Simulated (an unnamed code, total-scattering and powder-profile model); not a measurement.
# Local structure from G(r)

The sample is crystalline Al2Si2Pb. G(r) = 4πr[ρ(r) − ρ₀] is calculated in real space: each pair gives a Gaussian of variance (Ui + Uj)(1 − δ₂/r² + Qbroad²r²) and weight bi bj/⟨b⟩², damped by exp(−(Qdamp r)²/2) and cut at Qmax. Settings: neutron weights, Uiso Pb 0.0044, Si 0.0079, Al 0.0069 Å², Qmax 30 Å⁻¹, Qdamp 0.02 Å⁻¹, Qbroad 0.017 Å⁻¹, δ₂ 1 Å², r up to 15.0 Å.

r (Å), G (Å⁻²) and a bar:
```
     1.00      -0.60 ############
     1.20      -0.72 ###########
     1.40      -0.84 ###########
     1.60      -0.95 ###########
     1.80      -1.07 ##########
     2.00      -1.19 ##########
     2.20      -1.27 ##########
     2.40      -0.17 #############
     2.60       0.64 ################
     2.80      -0.70 ############
     3.00       3.48 ########################
     3.20      -0.49 ############
     3.40      -1.74 ########
     3.60       1.15 #################
     3.80      -1.22 ##########
     4.00       2.03 ####################
     4.20       2.46 #####################
     4.40      -1.72 ########
     4.60      -1.66 #########
     4.80       0.18 ##############
     5.00       2.16 ####################
     5.20       0.42 ###############
     5.40      -1.39 #########
     5.60      -2.00 ########
     5.80      -0.87 ###########
     6.00      -0.99 ###########
     6.20      -0.83 ###########
     6.40       0.86 ################
     6.60       2.31 #####################
     6.80       0.41 ###############
     7.00       0.82 ################
     7.20       2.51 #####################
     7.40      -2.20 #######
     7.60      -1.50 #########
     7.80      -1.88 ########
     8.20       4.67 ############################
     8.40       4.84 ############################
     8.60       0.14 ##############
     8.80      -0.29 #############
     9.00      -1.37 ##########
     9.20      -3.55 ###
     9.40      -1.34 ##########
     9.60      -0.36 #############
     9.80      -2.73 #####
    10.00      -0.78 ###########
    10.20       4.44 ###########################
    10.40       0.62 ###############
    10.60      -0.03 ##############
    10.80       4.04 ##########################
    11.00       5.46 ##############################
    11.20      -0.17 #############
    11.40      -4.53 
    11.60      -2.97 #####
    11.80      -0.48 ############
    12.00      -2.03 ########
    12.20      -2.54 ######
    12.40      -1.84 ########
    12.60       1.22 #################
    12.80      -0.04 #############
    13.00       4.90 ############################
    13.20       4.11 ##########################
    13.40       0.26 ##############
    13.60      -1.99 ########
    13.80      -1.46 #########
    14.00      -2.61 ######
    14.20       1.43 ##################
    14.40       1.53 ##################
    14.60       0.46 ###############
    14.80      -0.51 ############
    15.00       0.51 ###############
```

**Question.** Assign the peaks at low r and give the coordination.

| maximum (Å) | G (Å⁻²) | heaviest pairs near it |
| --- | --- | --- |
| 2.54 | 1.0 | Si–Al 2.518 to 2.611 Å, 4 per Si on average |
| 3.02 | 3.6 | Pb–Si 3.033 Å, 6 per Pb on average; Al–Al 2.945 Å, 3 per Al on average |
| 3.63 | 1.3 | Pb–Al 3.632 Å, 6 per Pb on average |
| 4.10 | 5.0 | Pb–Pb 4.100 Å, 6 per Pb on average; Si–Si 4.100 to 4.201 Å, 9 per Si on average; Al–Al 4.100 Å, 6 per Al on average |

Weights bi bj/⟨b⟩² an atom pair: Pb–Pb 3.65, Pb–Si 1.61, Pb–Al 1.34, Si–Si 0.71, Si–Al 0.59, Al–Al 0.49.

Some elements scatter nearly alike (Si and Al), so their split among the neighbours comes from the model, not from G(r).

Below the shortest distance G follows −4πρ₀r with ρ₀ = 0.0473 Å⁻³, a slope of -0.594 Å⁻³. The cut at Qmax adds ripples of period 2π/Qmax = 0.21 Å.

The structure:

Space group P-3m1 (no. 164), a = 4.1001 Å, c = 7.2619 Å.

```csv
site,atom,x,y,z
1a,Pb,0,0,0
2d,Si,2/3,1/3,0.7390
2d,Al,2/3,1/3,0.3794
```

A made-up structure: cell and coordinates come from a PBEsol relaxation of a made-up starting structure.

Measured cost: 5.7 s on 4 threads of Intel Xeon Platinum 8488C (Sapphire Rapids), shared host (unnamed code, cell relaxation, PBEsol, Al2Si2Pb, 5 atoms, k-mesh 8×8×4, cutoff 420 eV).

[Logs are printed without paths, hosts, clocks, repeated set-up lines and the standing remarks that a program may print on its own settings, such as how far it seeks lower states.]

[A formula made up here can match a known compound.]
